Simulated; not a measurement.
Records of electronic-structure calculations.

```json
{"subject": "The stack of 1T-SnS2 under 1T-PbBr2, shifted by two thirds of the diagonal under a gate", "lattice_ang": [[3.8552, -0.0, 0.0], [-1.9276, 3.3387, -0.0], [0.0, 0.0, 48.536]], "atoms": [["S", 0.6667, 0.3333, 0.3915], ["Sn", 1.0, 1.0, 0.4202], ["S", 0.3333, 0.6667, 0.4489], ["Br", 0.3333, 0.6667, 0.5265], ["Pb", 0.6667, 0.3333, 0.5675], ["Br", 0.0, 1.0, 0.6085]], "method": "plane-wave DFT, r2SCAN-D4, built-in PAW (and 1 further level or step)", "program": "unnamed code", "settings_of_one_run": "cutoff 500 eV, 36×36×1 k-mesh, Fermi-Dirac occupations, smearing width 0.05 eV, 2 layers, stack of 1T-SnS2 under 1T-PbBr2, shifted by two thirds of the diagonal, gates one, above, added electrons 0, PAW set soft 2, distance from the layer to a gate 4 Å", "cost": "10 runs, 27 min in all on 8 threads of Arm Neoverse V2, shared host (the runs of this entry)", "notes": "The program’s warnings: xc potential rough in thin density. Spin-orbit coupling is left out, which matters for the bands of elements this heavy.", "results": {"gap_with_uncharged_gates": "1.34 eV", "gate_voltage_at_15x1e13_holes_per_cm2": "-9.45 V", "gate_voltage_at_15x1e13_electrons_per_cm2": "+10.53 V", "total_capacitance_near_11p5x1e13_holes_per_cm2": "2.71 µF/cm²"}}
```

[Logs are printed without paths, hosts, clocks, repeated set-up lines and the standing remarks that a program may print on its own settings, such as how far it seeks lower states.]

[Hosts, paths, dates, database ids (printed as entryN), source tags and the programs' standing remarks are cut or masked in the printed files.]

[Maps of the electrostatic potential energy from the program leave out the sawtooth potential of an applied field or a dipole correction, so their vacuum need not be flat; planar profiles and work functions include it.]
